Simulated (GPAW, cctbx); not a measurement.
## How far are the atoms of SrCuS2 from free atoms?

Aim: compute the bonding part of the density of SrCuS2, find which reflections carry it, and see how it biases an ordinary refinement.

The start was made by putting kin elements into a known structure type; the compound need not exist, or be stable, in this form. All numbers below are calculated.

## Step 1: Find the equilibrium geometry

The density hangs on the geometry, so cell and atoms are relaxed first, with the symmetry held. The cutoff is set higher than for the density because stress converges slowly with plane waves.

Settings: GPAW 26.7.0, PBE, 570 eV, 4×3×4 k-points (along the axes of the calculation cell), Fermi–Dirac width 0.05 eV, BFGS to 0.03 eV/Å.

```text
cell
1.0
     4.249000000    0.000000000    0.000000000
     0.000000000    0.000000000   -4.677000000
    -2.124500000    9.874500000    0.000000000
Sr Cu S
2 2 4
Direct
0.665900000 0.250000000 0.331800000
0.334100000 0.750000000 0.668200000
0.939400000 0.250000000 0.878800000
0.060600000 0.750000000 0.121200000
0.820400000 0.250000000 0.640800000
0.179600000 0.750000000 0.359200000
0.051700000 0.250000000 0.103400000
0.948300000 0.750000000 0.896600000
```

```console
$ OMP_NUM_THREADS=1 mpirun -n 4 gpaw python run.py > gpaw.log
```

```text
BFGS:    0      -35.883208        0.939543
BFGS:    1      -35.910238        0.759938
BFGS:    2      -35.965237        0.314624
BFGS:    3      -35.970945        0.277899
...
BFGS:   11      -36.018145        0.037840
BFGS:   12      -36.018258        0.030575
BFGS:   13      -36.018320        0.024923
cell  4.2019 4.6059 9.9975  90.00 102.13 90.00
volume 189.166 A^3, largest force 0.017 eV/A, largest stress 0.17 GPa
```

After 13 steps the volume has changed by -3.6 % and the energy by -0.135 eV; the largest stress left is 0.17 GPa. It took 7.4 min on 4 cores of Intel(R) Xeon(R) Platinum 8488C (Sapphire Rapids) (shared host), peak memory 1.6 GiB.

Relaxed structure: Cmcm (no. 63), a = 4.2019 Å, b = 19.5486 Å, c = 4.6059 Å, α = 90.00°, β = 90.00°, γ = 90.00°.

```csv
atom,mult.,x,y,z
Sr1,4,0,0.6645,3/4
Cu1,4,0,0.9334,3/4
S1,4,0,0.8182,3/4
S2,4,1/2,0.5489,3/4
```

## Step 2: The all-electron density

X-rays see the whole electron density, so the PAW density is rebuilt with its core regions. Subtracting spherical free atoms from the same code cancels the cores and leaves the deformation density Δρ, the part due to bonding.

Settings: PBE, 450 eV, 5×4×5 k-points (along the axes of the calculation cell), Fermi–Dirac width 0.05 eV; primitive cell of 8 atoms.

```console
$ OMP_NUM_THREADS=1 mpirun -n 4 gpaw python run.py > gpaw.log
```

```text
|iter:   1|       0s |  -40.633123 | +0.43 |       |
|iter:   2|       4s |  -38.486601 | -0.77 | -1.01 |
|iter:   3|       8s |  -36.225733 | -0.57 | -1.11 |
...
|iter:   9|      34s |  -35.995677c| -6.01 | -3.51 |
|iter:  10|      39s |  -35.995680c| -6.93 | -3.99 |
|iter:  11|      43s |  -35.995681c| -7.80c| -4.45c|
```

```text
gpts.py:43: UserWarning: Initial realspace grid (21,24,49) inconsistent with symmetries.
gpts.py:43: UserWarning: Initial realspace grid (21,24,49) inconsistent with symmetries.
gpts.py:43: UserWarning: Initial realspace grid (21,24,49) inconsistent with symmetries.
gpts.py:43: UserWarning: Initial realspace grid (21,24,49) inconsistent with symmetries.
gpts.py:70: UserWarning: Using symmetrized grid: (49,24,49).
gpts.py:70: UserWarning: Using symmetrized grid: (49,24,49).
gpts.py:70: UserWarning: Using symmetrized grid: (49,24,49).
gpts.py:70: UserWarning: Using symmetrized grid: (49,24,49).
grid (98, 48, 98)  electrons 198.000  moved by bonding 1.830 e
deformation density beyond 0.5 A of the nuclei: max 0.137, min -0.520 e/A^3
atom        x       y       z   Voronoi charge  moment
Sr1    0.6645  0.2500  0.3291      0.261       0.00
Sr2    0.3355  0.7500  0.6709      0.261       0.00
Cu3    0.9334  0.2500  0.8667      0.267       0.00
Cu4    0.0666  0.7500  0.1333      0.267       0.00
S 5    0.8182  0.2500  0.6364     -0.300       0.00
S 6    0.1818  0.7500  0.3636     -0.300       0.00
S 7    0.0489  0.2500  0.0978     -0.228       0.00
S 8    0.9511  0.7500  0.9022     -0.228       0.00
mean inner potential of superposed free atoms 14.288 V
total magnetic moment 0.000 muB
```

Deformation density in a plane through the shortest contact of the Cu atom at the origin, in 0.01 e/Å³ (clipped at ±99); x from -1.6 to 3.9 Å, y from 2.4 down to -2.4 Å:

```text
  7  13   4   .   .  -7  -2  -1  -2  -2  -2  -2  -2  -2  -2  -2
  6  10   0   .   .  -4  -1  -1  -2  -2  -2  -2  -2  -2  -2  -2
  2   2  -3  -5   2   4   2   0  -1  -1   0   0   0  -1  -1  -2
  1   0   0   3   6   5   2   1   1   2   3   4   3   1  -1  -2
 -1   2   1   0  -5  -5  -1   1   3   3   3   6   5   3   1  -1
  2   8   1 -10   . -18  -9   3   7  -1  -4   .   2   3   2   0
  9  13  -1 -51   .   . -36   2  10  -2   .   .  -4   2   2   1
  2   8   1 -10   . -18  -9   3   7  -1  -4   .   2   3   2   0
 -1   2   1   0  -5  -5  -1   1   3   3   3   6   5   3   1  -1
  1   0   0   3   6   5   2   1   1   2   3   4   3   1  -1  -2
  2   2  -3  -5   2   4   2   0  -1  -1   0   0   0  -1  -1  -2
  6  10   0   .   .  -4  -1  -1  -2  -2  -2  -2  -2  -2  -2  -2
  7  13   4   .   .  -7  -2  -1  -2  -2  -2  -2  -2  -2  -2  -2
```

Atoms in or within 0.15 Å of the plane: Cu (0.0, 0.0), S (2.2, 0.0), S (-0.3, 2.3), S (-0.3, -2.3) Å. Dots mark points within about 0.45 Å of a nucleus; large values next to them are atomic features.

S gains most (-0.26 e) and Cu loses most (+0.27 e), in averages over each element's sites; S is the most electronegative element, but the order of the others doesn't follow electronegativity. Such charges fall far short of formal ones, since overlapping free atoms already put density on their neighbours. Along the shortest contact from the Cu atom at the map's origin, Cu–S at 2.25 Å, Δρ is +0.09 e/Å³ at the midpoint and highest, +0.10, 1.28 Å from Cu (points within 0.5 Å of a nucleus left out): a bond charge, the mark of covalency, pulled towards S. At the midpoints of other shortest contacts it is 0.00 (S–S, 2.99 Å) and +0.01 (Sr–S, 3.00 Å) e/Å³. Point values carry grid noise of about 0.01 e/Å³. The run needed 11 iterations, 60 s.

## Step 3: Structure factors

The Fourier components of Δρ, added to those of the free atoms, give the static X-ray structure factors; the Mott–Bethe relation turns them into the Fourier components V of the potential that fast electrons feel.

```text
static structure factors of the conventional cell: F in electrons, V (Mott-Bethe) in volts
   h  k  l      d  |F| table  |F| free   |F| DFT   change   |V| free  |V| DFT  change %
   0  2  0  9.7743    16.094    15.989    15.776   -0.213     0.422    0.175    -58.5
   0  4  0  4.8872    75.332    75.473    75.535    0.062     2.089    2.071     -0.9
   0  2  1  4.1665    29.596    29.982    30.278    0.296     1.260    1.197     -4.9
   1  1  0  4.1081   101.800   101.484   102.145    0.661     2.932    2.797     -4.6
   1  3  0  3.5314   143.550   143.577   143.033   -0.544     3.246    3.328      2.5
   0  4  1  3.3519   111.509   111.141   108.983   -2.159     1.084    1.378     27.1
   0  6  0  3.2581    74.615    75.037    76.270    1.233     2.491    2.333     -6.4
   1  1  1  3.0658   178.614   178.507   179.038    0.532     4.339    4.279     -1.4
   1  5  0  2.8623    62.263    61.956    61.429   -0.527     0.687    0.739      7.6
   1  3  1  2.8025    47.023    46.466    45.610   -0.856     0.093    0.175     87.4
   0  6  1  2.6599    46.927    46.571    46.108   -0.462     0.588    0.628      6.7
   0  8  0  2.4436   215.881   215.404   215.636    0.232     5.103    5.087     -0.3
   1  5  1  2.4311    93.527    94.119    94.954    0.835     2.894    2.834     -2.1
   1  7  0  2.3258   187.447   186.845   186.632   -0.213     3.845    3.859      0.4
```

The largest X-ray change is -2.16 e on 041, 1.9 % of |F|. For electrons V goes as (Z − F)/g², so a change of F counts against Z − F, which is small at low angle and wherever the atoms' terms cancel: |V| of 020 moves by -58.5 % (0.42 to 0.17 V) against -1.3 % in |F|. These compare absolute values; so weak a component may also change sign. The last three rows still change by up to 0.83 e; the table stops while the angles are still low. The tabulated Hartree–Fock atoms differ from the free DFT atoms by up to 0.60 e, so the choice of reference atom matters too.

## Step 4: The functional ladder

The same geometry is run with other functionals, to see whether the bonding signal is larger than the spread between approximations. Free atoms are LDA for LDA and PBE otherwise; meta-GGAs and hybrids keep PBE cores. Any other changed setting is in the row's label.

```csv
run,ΔF 041 (e),ΔF 060 (e),ΔF 131 (e),q(S) (e),moved (e),time
PBE,-2.159,+1.233,-0.856,-0.264,1.830,60 s
LDA,-2.014,+1.162,-0.802,-0.246,1.730,53 s
SCAN,-2.244,+1.214,-0.818,-0.289,1.977,2.4 min
```

At the base's settings ΔF(041) spans -2.244 to -2.014 e, a spread of 11 % of the PBE value; over the three listed reflections the spread is at most 11 %, so sign and size hold across the functionals. Times are from shared hosts.

## Step 5: What a spherical-atom refinement makes of it

Routine crystallography fits spherical atoms. To see the bias, intensities are simulated from tabulated atoms plus the DFT change ΔF, so that bonding alone can misfit (6274 reflections of the full sphere, merged to the counts below, to 0.5 Å, 0.5 % proportional noise plus counting noise, assumed isotropic U as listed, Δρ smeared by the mean U) and refined with cctbx over different ranges.

| range | data | R1 | GooF | U Sr1 (true 0.0036) | U Cu1 (true 0.0039) | U S1 (true 0.0048) | U S2 (true 0.0048) | largest shift (Å) | Δρ max, min (e/Å³) |
| --- | --- | --- | --- | --- | --- | --- | --- | --- | --- |
| all data | 933 | 0.0050 | 1.02 | 0.0036 | 0.0039 | 0.0048 | 0.0048 | 0.0000 | 0.29, -0.43 |
| low resolution, d > 0.84 | 213 | 0.0040 | 1.27 | 0.0035 | 0.0038 | 0.0047 | 0.0046 | 0.0002 | 0.20, -0.14 |
| high order, d < 0.75 | 633 | 0.0057 | 0.93 | 0.0036 | 0.0039 | 0.0048 | 0.0048 | 0.0002 | 0.23, -0.21 |
| occupancies free, d > 0.7 | 361 | 0.0040 | 1.09 | 0.0036 | 0.0037 | 0.0048 | 0.0048 | 0.0002 | 0.20, -0.18 |

With all data GooF is 1.02, so at this noise the bonding hardly shows; the top residual peak lies 0.98 Å from S and 1.27 Å from Cu, between them. No U is off by more than 3 s.u. at low resolution. With Sr1 held at 1 and the scale free, the other occupancies refine to Cu1 0.996(0.001), S1 1.000(0.002) and S2 1.002(0.002), on sites that are all full: they absorb part of the misfit, and only ratios to the fixed site mean anything.

## Step 6: Answer

Bonding moves 1.83 e in the primitive cell of SrCuS2 and changes the structure factors of the conventional cell in the table above by at most 2.16 e (041, 1.9 %). The shortest bond, Cu–S, has Δρ = +0.09 e/Å³ at its midpoint, a covalent bond charge. At the base's settings ΔF(041) spans -2.244 to -2.014 e, a spread of 11 % of the PBE value; over the three listed reflections the spread is at most 11 %, so sign and size hold across the functionals. With all data GooF is 1.02, so at this noise the bonding hardly shows. Limits: static density, frozen cores, no spin–orbit coupling; no Hubbard U on Cu.

[Outputs are excerpts: Python notices, other lines and further rows are left out; steps that failed or that the build refused (PBEsol, TPSS) are not shown.]

[Logs are printed without paths, hosts, clocks, repeated set-up lines and the standing remarks that a program may print on its own settings, such as how far it seeks lower states.]
